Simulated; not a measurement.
**Pulling apart: O, between Cu (111) faces with pyramids**

Aim: conductance and force as the electrodes are drawn apart.

Calculated with an electronic-structure code; DFT PBE, plane waves, PAW; relaxation of a junction, electrodes held but for their tips, in the first sound run; inputs show where later runs differ.

## Step 1: Set-up

The cell holds 63 atoms: 62 Cu and 1 O. Its edges and angles: a = 7.700 Å, b = 7.700 Å, c = 22.331 Å, α = 90.0°, β = 90.0°, γ = 60.0°. Electrodes: Cu (111) 3x3 face with a four-atom pyramid; the apex atoms were set 3.762 Å apart. Regions: lower lead, 31 atoms (31 Cu); bridge, 1 atom (1 O); upper lead, 31 atoms (31 Cu). The structure is stacked along c, and the current runs across the ab planes.

## Step 2: Relaxing the junction, displacement 0 Å

The bridge and the electrodes' tips relax, while 54 atoms stay at the lead's spacing, so that the ends still repeat as a lead.

Contents of input.yaml:

```yaml
crystal:
  lattice:
    - [7.7003928471, 0.0, 0.0]
    - [3.8501964236, 6.6687358247, 0.0]
    - [0.0, 0.0, 22.3306238876]
  atoms:
    - { symbol: Cu, position: [0.722222222, 0.722222222, 0.0] }
    - { symbol: Cu, position: [0.722222222, 0.055555556, 0.0] }
    - { symbol: Cu, position: [0.722222222, 0.388888889, 0.0] }
    - { symbol: Cu, position: [0.055555556, 0.722222222, 0.0] }
    - { symbol: Cu, position: [0.055555556, 0.055555556, 0.0] }
    - { symbol: Cu, position: [0.055555556, 0.388888889, 0.0] }
    - { symbol: Cu, position: [0.388888889, 0.722222222, 0.0] }
    - { symbol: Cu, position: [0.388888889, 0.055555556, 0.0] }
    - { symbol: Cu, position: [0.388888889, 0.388888889, 0.0] }
    - { symbol: Cu, position: [0.833333333, 0.833333333, 0.093852348] }
    - { symbol: Cu, position: [0.833333333, 0.166666667, 0.093852348] }
    - { symbol: Cu, position: [0.833333333, 0.5, 0.093852348] }
    - { symbol: Cu, position: [0.166666667, 0.833333333, 0.093852348] }
    - { symbol: Cu, position: [0.166666667, 0.166666667, 0.093852348] }
    - { symbol: Cu, position: [0.166666667, 0.5, 0.093852348] }
    - { symbol: Cu, position: [0.5, 0.833333333, 0.093852348] }
    - { symbol: Cu, position: [0.5, 0.166666667, 0.093852348] }
    - { symbol: Cu, position: [0.5, 0.5, 0.093852348] }
    - { symbol: Cu, position: [0.944444444, 0.944444444, 0.187704695] }
    - { symbol: Cu, position: [0.944444444, 0.277777778, 0.187704695] }
    - { symbol: Cu, position: [0.944444444, 0.611111111, 0.187704695] }
    - { symbol: Cu, position: [0.277777778, 0.944444444, 0.187704695] }
    - { symbol: Cu, position: [0.277777778, 0.277777778, 0.187704695] }
    - { symbol: Cu, position: [0.277777778, 0.611111111, 0.187704695] }
    - { symbol: Cu, position: [0.611111111, 0.944444444, 0.187704695] }
    - { symbol: Cu, position: [0.611111111, 0.277777778, 0.187704695] }
    - { symbol: Cu, position: [0.611111111, 0.611111111, 0.187704695] }
    - { symbol: Cu, position: [0.388888889, 0.388888889, 0.281557043] }
    - { symbol: Cu, position: [0.722222222, 0.388888889, 0.281557043] }
    - { symbol: Cu, position: [0.388888889, 0.722222222, 0.281557043] }
    - { symbol: Cu, position: [0.5, 0.5, 0.368839726] }
    - { symbol: O, position: [0.5, 0.5, 0.453073826], spin: 0.4 }
    - { symbol: Cu, position: [0.5, 0.5, 0.537307926] }
    - { symbol: Cu, position: [0.611111111, 0.611111111, 0.624590609] }
    - { symbol: Cu, position: [0.277777778, 0.611111111, 0.624590609] }
    - { symbol: Cu, position: [0.611111111, 0.277777778, 0.624590609] }
    - { symbol: Cu, position: [0.388888889, 0.388888889, 0.718442957] }
    - { symbol: Cu, position: [0.388888889, 0.722222222, 0.718442957] }
    - { symbol: Cu, position: [0.388888889, 0.055555556, 0.718442957] }
    - { symbol: Cu, position: [0.722222222, 0.388888889, 0.718442957] }
    - { symbol: Cu, position: [0.722222222, 0.722222222, 0.718442957] }
    - { symbol: Cu, position: [0.722222222, 0.055555556, 0.718442957] }
    - { symbol: Cu, position: [0.055555556, 0.388888889, 0.718442957] }
    - { symbol: Cu, position: [0.055555556, 0.722222222, 0.718442957] }
    - { symbol: Cu, position: [0.055555556, 0.055555556, 0.718442957] }
    - { symbol: Cu, position: [0.5, 0.5, 0.812295305] }
    - { symbol: Cu, position: [0.5, 0.833333333, 0.812295305] }
    - { symbol: Cu, position: [0.5, 0.166666667, 0.812295305] }
    - { symbol: Cu, position: [0.833333333, 0.5, 0.812295305] }
    - { symbol: Cu, position: [0.833333333, 0.833333333, 0.812295305] }
    - { symbol: Cu, position: [0.833333333, 0.166666667, 0.812295305] }
    - { symbol: Cu, position: [0.166666667, 0.5, 0.812295305] }
    - { symbol: Cu, position: [0.166666667, 0.833333333, 0.812295305] }
    - { symbol: Cu, position: [0.166666667, 0.166666667, 0.812295305] }
    - { symbol: Cu, position: [0.611111111, 0.611111111, 0.906147652] }
    - { symbol: Cu, position: [0.611111111, 0.944444444, 0.906147652] }
    - { symbol: Cu, position: [0.611111111, 0.277777778, 0.906147652] }
    - { symbol: Cu, position: [0.944444444, 0.611111111, 0.906147652] }
    - { symbol: Cu, position: [0.944444444, 0.944444444, 0.906147652] }
    - { symbol: Cu, position: [0.944444444, 0.277777778, 0.906147652] }
    - { symbol: Cu, position: [0.277777778, 0.611111111, 0.906147652] }
    - { symbol: Cu, position: [0.277777778, 0.944444444, 0.906147652] }
    - { symbol: Cu, position: [0.277777778, 0.277777778, 0.906147652] }
magnetization:
  spin_polarized: true
kpoints:
  mp_grid: { grid: [2, 2, 1] }
scf:
  occupations: { method: fermi_dirac, width: 0.1 }
hamiltonian:
  xc: pbe
relax:
  constraints:
    - { sites: [0, 1, 2, 3, 4, 5, 6, 7, 8, 9, 10, 11, 12, 13, 14, 15, 16, 17, 18, 19, 20, 21, 22, 23, 24, 25, 26, 36, 37, 38, 39, 40, 41, 42, 43, 44, 45, 46, 47, 48, 49, 50, 51, 52, 53, 54, 55, 56, 57, 58, 59, 60, 61, 62] }
  f_tol: 0.05
  max_steps: 45
```

Run with:

```bash
$ dft run input.yaml --threads 16 --pin off --max-ram 61440MiB --backend cuda --events-out ev --progress --plain --runs-dir out
```

Then come: transmission, displacement 0 Å; relaxing the junction, displacement 0.3 Å; transmission between the leads, displacement 0.3 Å; relaxation of the scattering region, displacement 0.6 Å; transmission between the leads, displacement 0.6 Å; relaxing the junction, displacement 0.9 Å; transmission, displacement 0.9 Å; relaxing the junction, displacement 1.3 Å; the open system, displacement 1.3 Å; relaxation of the scattering region, displacement 1.8 Å; side by side; the open system, displacement 1.8 Å; the series together.

In doubt: warnings of the run leave room for a lower electronic state (in some of the runs), so energies may not be the lowest and differences between runs may mislead.

**Question.** What will these runs give for the conductance at 0 Å; conductance at 1.8 Å; and largest mean force between two steps, from the relaxed energies?

Along the trace the conductance goes from 0.674 G₀ to 0.159 G₀. The mean force, from the relaxations' energies at zero smearing, peaks at 2.71 nN between 0.6 and 0.9 Å and falls to 0.71 nN by the last step, so the contact gives way after its peak, while a good part of the conductance remains. From the first step to the last, the distance that grows most is that between a tip atom and the electrode behind it, from 2.53 to 4.51 Å. Only 9 atoms are free, and every relaxation keeps 6 symmetry operations or more, which bars some slips and sideways moves.

| Quantity | Value |
| --- | --- |
| conductance at 0 Å | 0.674 G₀ |
| conductance at 0.3 Å | 0.669 G₀ |
| conductance at 0.6 Å | 0.651 G₀ |
| conductance at 0.9 Å | 0.628 G₀ |
| conductance at 1.3 Å | 0.406 G₀ |
| conductance at 1.8 Å | 0.159 G₀ |
| largest mean force between two steps, from the relaxed energies | 2.71 nN |

On the relaxations' thin mesh such forces are good to some tenths of a nN. Each step is relaxed from the one before without thermal motion; a real trace also samples thermal rearrangements. Transport is coherent and elastic here: the atoms are frozen, so scattering by vibrations plays no part. In 6 runs the program finds the step of the lead's Hamiltonian too large, so longer leads may change the transmission. One term of the program's error estimate for a conductance, of a junction or of the perfect wire, reaches 56 % in this session.

Measured cost of this study's runs, whether or not they are used above (Cu62O, 63 atoms, cutoff 420 eV), all on 1 × NVIDIA GB200 with 16 threads of Arm Neoverse V2, shared host:

| run | level | k-mesh | runs | wall time |
| --- | --- | --- | --- | --- |
| relaxation of atoms | PBE, spin-polarised | 2×2×1 | 6 | 7.6 to 55 s each |
| SCF and transmission | PBE | 4×4×1 | 6 | 27 to 30 s each |

[Logs are printed without paths, hosts, clocks, repeated set-up lines and the standing remarks that a program may print on its own settings, such as how far it seeks lower states.]

[Hosts, paths, dates, database ids (printed as entryN), source tags and the programs' standing remarks are cut or masked in the printed files.]
